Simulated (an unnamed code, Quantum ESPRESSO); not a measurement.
# W chain with one Au atom in line: ballistic transmission, part 2 of 4

Wanted: the transmission near the Fermi level and the conductance of this junction: W chain with one Au atom in line.

Quantum ESPRESSO 7.5; plane-wave DFT, PBE, JTH PAW pseudopotentials; cross-check by the unnamed code with PAW datasets.

So far. Step 2 (SCF with pw.x): The run needed 24 iterations to bring the estimated error under 1e-07 Ry; the largest force on any atom, held or free, is 4.68 eV/Å.

**3. Transmission with pwcond.x**

Level of this step: transmission by pwcond, lead and junction from one cell; plane-wave DFT, PBE, JTH PAW pseudopotentials (Quantum ESPRESSO).

prefixt takes both regions from one run: the lead from 0 to bdl, the scattering region from bdl to bds (units of alat). ikind = 1 puts the same lead on both sides. The program's T_tot counts both spins in a run without spin; the tables below give T per spin.

Input file cond.in:

```
&inputcond
  outdir = './out'
  prefixt = 'scf'
  tran_file = 'cond.dat'
  bdl = 0.6000000000
  bds = 4.5423466667
  ikind = 1
  ewind = 4.0
  epsproj = 1e-05
  nz1 = 7
  energy0 = 2.0
  denergy = -0.1
/
1
  0.00000000 0.00000000 1.00000000
41
```

Started as:

```sh
$ OMP_NUM_THREADS=1 mpirun -n 4 pwcond.x -in cond.in > cond.out
```

The program printed:

```text
[banner, memory and clock lines left out]
Program PWCOND v.7.5 starts

          URL

     ./out/scf.save/
     file W.GGA_PBE-JTH.UPF: wavefunction(s)  5S 6S 5P 6P 5D 0D renormalized
     file Au.GGA_PBE-JTH.UPF: wavefunction(s)  6S 0S 6P 0P 5D 0D renormalized

     IMPORTANT: XC functional enforced from input :
     Exchange-correlation= PBE
                           (   1   4   3   4   0   0   0)
     Any further DFT definition will be discarded
     Please, verify this is what you really want

     Check: negative core charge=   -0.000003

     negative rho (up, down):  2.511E-08 0.000E+00
     Reading collected, re-writing distributed wavefunctions

===== INPUT FILE containing all the regions =====

     GEOMETRY:

     lattice parameter (alat)  =      14.1729  a.u.
     the volume                =   12931.8503 (a.u.)^3
     the cross section         =     200.8724 (a.u.)^2
     l of the unit cell        =       4.5423 (alat)
     number of atoms/cell      =           15
     number of atomic types    =            2

     crystal axes: (cart. coord. in units of alat)
               a(1) = (  1.0000  0.0000  0.0000 )
               a(2) = (  0.0000  1.0000  0.0000 )
               a(3) = (  0.0000  0.0000  4.5423 )

   Cartesian axes

     site n.     atom                  positions (alat units)
          1        W      tau(  1)=(  0.5000  0.5000  4.5423  )
          2        W      tau(  2)=(  0.5000  0.5000  0.3000  )
          3        W      tau(  3)=(  0.5000  0.5000  0.6000  )
          4        W      tau(  4)=(  0.5000  0.5000  0.9000  )
          5        W      tau(  5)=(  0.5000  0.5000  1.2000  )
          6        W      tau(  6)=(  0.5000  0.5000  1.5000  )
          7        W      tau(  7)=(  0.5000  0.5000  1.8000  )
          8        Au     tau(  8)=(  0.5000  0.5000  2.1212  )
          9        W      tau(  9)=(  0.5000  0.5000  2.4423  )
         10        W      tau( 10)=(  0.5000  0.5000  2.7423  )
         11        W      tau( 11)=(  0.5000  0.5000  3.0423  )
         12        W      tau( 12)=(  0.5000  0.5000  3.3423  )
         13        W      tau( 13)=(  0.5000  0.5000  3.6423  )
         14        W      tau( 14)=(  0.5000  0.5000  3.9423  )
         15        W      tau( 15)=(  0.5000  0.5000  4.2423  )

     nr1s                      =           64
     nr2s                      =           64
     nr3s                      =          288
     nr1sx                     =           64
     nr2sx                     =           64
     nr3sx                     =          288
     nr1                       =           90
     nr2                       =           90
     nr3                       =          400
     nr1x                      =           90
     nr2x                      =           90
     nr3x                      =          400

 _______________________________
  Radii of nonlocal spheres:

     type       ibeta     ang. mom.          radius (alat units)
       W          1         0                    0.1707
       W          2         0                    0.1707
       W          3         1                    0.1707
       W          4         1                    0.1707
       W          5         2                    0.1707
       W          6         2                    0.1707
       Au         1         0                    0.1789
       Au         2         0                    0.1789
       Au         3         1                    0.1789
       Au         4         1                    0.1789
       Au         5         2                    0.1789
       Au         6         2                    0.1789
----- General information -----

--- T calc. with identical leads (ikind=1) ---

     nrx                       =           64
     nry                       =           64
     nz1                       =            7

     energy0               =         2.0E+00
     denergy               =        -1.0E-01
     nenergy               =         41
     ecut2d                =         4.5E+01
     ewind                 =         4.0E+00
     epsproj               =         1.0E-05

     number of k_|| points=    1
                       cryst. coord.
        k(    1) = (   0.0000000   0.0000000), wk =   1.0000000
----- Information about left/right lead -----

     nocros                   =           18
     noins                    =           18
     norb                     =           54
     norbf                    =          252
     nrz                      =           38

      iorb      type   ibeta   ang. mom.   m       position (alat)
        1        1       1        0        1   taunew(   1)=(  0.5000  0.5000  0.0000)
        2        1       2        0        1   taunew(   2)=(  0.5000  0.5000  0.0000)
        3        1       3        1        1   taunew(   3)=(  0.5000  0.5000  0.0000)
        4        1       3        1        2   taunew(   4)=(  0.5000  0.5000  0.0000)
        5        1       3        1        3   taunew(   5)=(  0.5000  0.5000  0.0000)
        6        1       4        1        1   taunew(   6)=(  0.5000  0.5000  0.0000)
        7        1       4        1        2   taunew(   7)=(  0.5000  0.5000  0.0000)
        8        1       4        1        3   taunew(   8)=(  0.5000  0.5000  0.0000)
        9        1       5        2        1   taunew(   9)=(  0.5000  0.5000  0.0000)
       10        1       5        2        2   taunew(  10)=(  0.5000  0.5000  0.0000)
       11        1       5        2        3   taunew(  11)=(  0.5000  0.5000  0.0000)
       12        1       5        2        4   taunew(  12)=(  0.5000  0.5000  0.0000)
       13        1       5        2        5   taunew(  13)=(  0.5000  0.5000  0.0000)
       14        1       6        2        1   taunew(  14)=(  0.5000  0.5000  0.0000)
       15        1       6        2        2   taunew(  15)=(  0.5000  0.5000  0.0000)
       16        1       6        2        3   taunew(  16)=(  0.5000  0.5000  0.0000)
       17        1       6        2        4   taunew(  17)=(  0.5000  0.5000  0.0000)
       18        1       6        2        5   taunew(  18)=(  0.5000  0.5000  0.0000)
       19        1       1        0        1   taunew(  19)=(  0.5000  0.5000  0.3000)
       20        1       2        0        1   taunew(  20)=(  0.5000  0.5000  0.3000)
       21        1       3        1        1   taunew(  21)=(  0.5000  0.5000  0.3000)
       22        1       3        1        2   taunew(  22)=(  0.5000  0.5000  0.3000)
       23        1       3        1        3   taunew(  23)=(  0.5000  0.5000  0.3000)
       24        1       4        1        1   taunew(  24)=(  0.5000  0.5000  0.3000)
[...]
1 -->     1     0.00096     0.99904
    1 -->     2     0.00000     0.00000
    1 -->     3     0.00000     0.00000
    1 -->     4     0.00000     0.00000
    1 -->     5     0.00000     0.00000
    1 -->     6     0.00000     0.00000
   Total T_j, R_j =    0.00096  0.99904

    2 -->     1     0.00000     0.00000
    2 -->     2     0.00083     0.99917
    2 -->     3     0.00000     0.00000
    2 -->     4     0.00000     0.00000
    2 -->     5     0.00000     0.00000
    2 -->     6     0.00000     0.00000
   Total T_j, R_j =    0.00083  0.99917

    3 -->     1     0.00000     0.00000
    3 -->     2     0.00000     0.00000
    3 -->     3     0.10326     0.59205
    3 -->     4     0.00000     0.00000
    3 -->     5     0.00000     0.00000
    3 -->     6     0.10793     0.19676
   Total T_j, R_j =    0.21119  0.78881

    4 -->     1     0.00000     0.00000
    4 -->     2     0.00000     0.00000
    4 -->     3     0.00000     0.00000
    4 -->     4     0.70225     0.00548
    4 -->     5     0.00000     0.29226
    4 -->     6     0.00000     0.00000
   Total T_j, R_j =    0.70225  0.29775

    5 -->     1     0.00000     0.00000
    5 -->     2     0.00000     0.00000
    5 -->     3     0.00000     0.00000
    5 -->     4     0.00000     0.29226
    5 -->     5     0.70225     0.00548
    5 -->     6     0.00000     0.00000
   Total T_j, R_j =    0.70225  0.29775

    6 -->     1     0.00000     0.00000
    6 -->     2     0.00000     0.00000
    6 -->     3     0.10789     0.19676
    6 -->     4     0.00000     0.00000
    6 -->     5     0.00000     0.00000
    6 -->     6     0.68283     0.01252
   Total T_j, R_j =    0.79072  0.20928

E-Ef(ev), T(x2 spins) =    1.8000000   4.8163867
[... further energies and points left out ...]
---  E-Ef =   -1.8000000  k =    0.0000000   0.0000000
---  ie =         39  ik =          1
 Nchannels of the left tip =            4
 Right moving states:
   k1(2pi/a)   k2(2pi/a)   E-Ef (eV)
   0.2497092   0.0000206  -1.8000000
   0.3742799   0.0000236  -1.8000000
   0.3742799   0.0000236  -1.8000000
   0.3815175  -0.0000363  -1.8000000
 Left moving states:
   k1(2pi/a)   k2(2pi/a)   E-Ef (eV)
  -0.2497093   0.0000206  -1.8000000
  -0.3742799   0.0000236  -1.8000000
  -0.3742799   0.0000236  -1.8000000
  -0.3815175  -0.0000363  -1.8000000

 to transmit
 Band j to band i transmissions and reflections:
    j         i     |T_ij|^2    |R_ij|^2

    1 -->     1     0.06571     0.89379
    1 -->     2     0.00000     0.00000
    1 -->     3     0.00000     0.00000
    1 -->     4     0.02058     0.01992
   Total T_j, R_j =    0.08629  0.91371

    2 -->     1     0.00000     0.00000
    2 -->     2     0.21786     0.72868
    2 -->     3     0.00000     0.05346
    2 -->     4     0.00000     0.00000
   Total T_j, R_j =    0.21786  0.78214

    3 -->     1     0.00000     0.00000
    3 -->     2     0.00000     0.05346
    3 -->     3     0.21786     0.72868
    3 -->     4     0.00000     0.00000
   Total T_j, R_j =    0.21786  0.78214

    4 -->     1     0.02069     0.01992
    4 -->     2     0.00000     0.00000
    4 -->     3     0.00000     0.00000
    4 -->     4     0.90890     0.05049
   Total T_j, R_j =    0.92959  0.07041

E-Ef(ev), T(x2 spins) =   -1.8000000   2.9031995
---  E-Ef =   -1.9000000  k =    0.0000000   0.0000000
---  ie =         40  ik =          1
 Nchannels of the left tip =            4
 Right moving states:
   k1(2pi/a)   k2(2pi/a)   E-Ef (eV)
   0.2242542   0.0000174  -1.9000000
   0.3619792   0.0000234  -1.9000000
   0.3619792   0.0000234  -1.9000000
   0.3723787  -0.0000335  -1.9000000
 Left moving states:
   k1(2pi/a)   k2(2pi/a)   E-Ef (eV)
  -0.2242542   0.0000174  -1.9000000
  -0.3619793   0.0000234  -1.9000000
  -0.3619793   0.0000234  -1.9000000
  -0.3723787  -0.0000335  -1.9000000

 to transmit
 Band j to band i transmissions and reflections:
    j         i     |T_ij|^2    |R_ij|^2

    1 -->     1     0.05368     0.91233
    1 -->     2     0.00000     0.00000
    1 -->     3     0.00000     0.00000
    1 -->     4     0.01672     0.01727
   Total T_j, R_j =    0.07041  0.92959

    2 -->     1     0.00000     0.00000
    2 -->     2     0.20087     0.76506
    2 -->     3     0.00000     0.03407
    2 -->     4     0.00000     0.00000
   Total T_j, R_j =    0.20087  0.79913

    3 -->     1     0.00000     0.00000
    3 -->     2     0.00000     0.03407
    3 -->     3     0.20087     0.76506
    3 -->     4     0.00000     0.00000
   Total T_j, R_j =    0.20087  0.79913

    4 -->     1     0.01633     0.01727
    4 -->     2     0.00000     0.00000
    4 -->     3     0.00000     0.00000
    4 -->     4     0.90713     0.05927
   Total T_j, R_j =    0.92346  0.07654

E-Ef(ev), T(x2 spins) =   -1.9000000   2.7912112
---  E-Ef =   -2.0000000  k =    0.0000000   0.0000000
---  ie =         41  ik =          1
 Nchannels of the left tip =            4
 Right moving states:
   k1(2pi/a)   k2(2pi/a)   E-Ef (eV)
   0.1943339   0.0000144  -2.0000000
   0.3493572   0.0000231  -2.0000000
   0.3493572   0.0000231  -2.0000000
   0.3637383  -0.0000308  -2.0000000
 Left moving states:
   k1(2pi/a)   k2(2pi/a)   E-Ef (eV)
  -0.1943339   0.0000144  -2.0000000
  -0.3493573   0.0000231  -2.0000000
  -0.3493573   0.0000231  -2.0000000
  -0.3637383  -0.0000308  -2.0000000

 to transmit
 Band j to band i transmissions and reflections:
    j         i     |T_ij|^2    |R_ij|^2

    1 -->     1     0.04213     0.92839
    1 -->     2     0.00000     0.00000
    1 -->     3     0.00000     0.00000
    1 -->     4     0.01374     0.01573
   Total T_j, R_j =    0.05587  0.94413

    2 -->     1     0.00000     0.00000
    2 -->     2     0.18492     0.79391
    2 -->     3     0.00000     0.02117
    2 -->     4     0.00000     0.00000
   Total T_j, R_j =    0.18492  0.81508

    3 -->     1     0.00000     0.00000
    3 -->     2     0.00000     0.02117
    3 -->     3     0.18492     0.79391
    3 -->     4     0.00000     0.00000
   Total T_j, R_j =    0.18492  0.81508

    4 -->     1     0.01304     0.01573
    4 -->     2     0.00000     0.00000
    4 -->     3     0.00000     0.00000
    4 -->     4     0.90190     0.06933
   Total T_j, R_j =    0.91494  0.08506

E-Ef(ev), T(x2 spins) =   -2.0000000   2.6813054
   T_tot     2.00000      0.54778E+01
   T_tot     1.90000      0.50683E+01
   T_tot     1.80000      0.48164E+01
   T_tot     1.70000      0.46164E+01
   T_tot     1.60000      0.44527E+01
   T_tot     1.50000      0.43207E+01
   T_tot     1.40000      0.42169E+01
   T_tot     1.30000      0.41350E+01
   T_tot     1.20000      0.33362E+01
   T_tot     1.10000      0.39109E+01
   T_tot     1.00000      0.38849E+01
   T_tot     0.90000      0.38548E+01
   T_tot     0.80000      0.38349E+01
   T_tot     0.70000      0.38285E+01
   T_tot     0.60000      0.38365E+01
   T_tot     0.50000      0.38571E+01
   T_tot     0.40000      0.38397E+01
   T_tot     0.30000      0.39148E+01
   T_tot     0.20000      0.39574E+01
   T_tot     0.10000      0.40034E+01
   T_tot    -0.00000      0.40390E+01
   T_tot    -0.10000      0.40357E+01
   T_tot    -0.20000      0.39841E+01
   T_tot    -0.30000      0.38710E+01
   T_tot    -0.40000      0.38112E+01
   T_tot    -0.50000      0.36394E+01
   T_tot    -0.60000      0.30415E+01
   T_tot    -0.70000      0.46701E+01
   T_tot    -0.80000      0.36920E+01
   T_tot    -0.90000      0.37916E+01
   T_tot    -1.00000      0.37178E+01
   T_tot    -1.10000      0.36194E+01
   T_tot    -1.20000      0.35241E+01
   T_tot    -1.30000      0.34280E+01
   T_tot    -1.40000      0.33293E+01
   T_tot    -1.50000      0.32273E+01
   T_tot    -1.60000      0.31221E+01
   T_tot    -1.70000      0.30139E+01
   T_tot    -1.80000      0.29032E+01
   T_tot    -1.90000      0.27912E+01
   T_tot    -2.00000      0.26813E+01

Note: The following floating-point exceptions are signalling: IEEE_UNDERFLOW_FLAG IEEE_DENORMAL
Note: The following floating-point exceptions are signalling: IEEE_UNDERFLOW_FLAG IEEE_DENORMAL
Note: The following floating-point exceptions are signalling: IEEE_UNDERFLOW_FLAG IEEE_DENORMAL
Note: The following floating-point exceptions are signalling: IEEE_UNDERFLOW_FLAG IEEE_DENORMAL
```

Read from the output:

```
lead channels at the Fermi level, one spin : 6
transmission at the Fermi level, one spin  : 2.019
conductance                                : 2.019 G₀
```

Per spin. Open channels against energy, zero at the Fermi level:

```csv
energy (eV),open channels
-2.00,4
-1.80,4
-1.60,4
-1.40,4
-1.20,4
-1.00,4
-0.90,4
-0.70,6
-0.50,6
-0.30,6
-0.10,6
0.00,6
0.10,6
0.30,6
0.50,6
0.70,6
0.90,6
1.00,6
1.20,5
1.40,6
1.60,6
1.80,6
2.00,4
```

Per spin. Table of transmission by energy, zero at the Fermi level:

```csv
energy (eV),transmission
-2.00,1.34
-1.80,1.45
-1.60,1.56
-1.40,1.66
-1.20,1.76
-1.00,1.86
-0.90,1.90
-0.70,2.34
-0.50,1.82
-0.30,1.94
-0.10,2.02
0.00,2.02
0.10,2.00
0.30,1.96
0.50,1.93
0.70,1.91
0.90,1.93
1.00,1.94
1.20,1.67
1.40,2.11
1.60,2.23
1.80,2.41
2.00,2.74
```

The run is unpolarised; a magnetic state was not tried, may lie lower and would change T.

At no point does T exceed the number of channels. That doesn't clear the run: at some energies its lead has fewer channels than the second code's.

(Part 2 of 4 ends here.)

[Logs are printed without paths, hosts, clocks, repeated set-up lines and the standing remarks that a program may print on its own settings, such as how far it seeks lower states.]

[Hosts, paths, dates, database ids (printed as entryN), source tags and the programs' standing remarks are cut or masked in the printed files.]

[Maps of the electrostatic potential energy from the unnamed code leave out the sawtooth potential of an applied field or a dipole correction, so their vacuum need not be flat; planar profiles and work functions include it.]
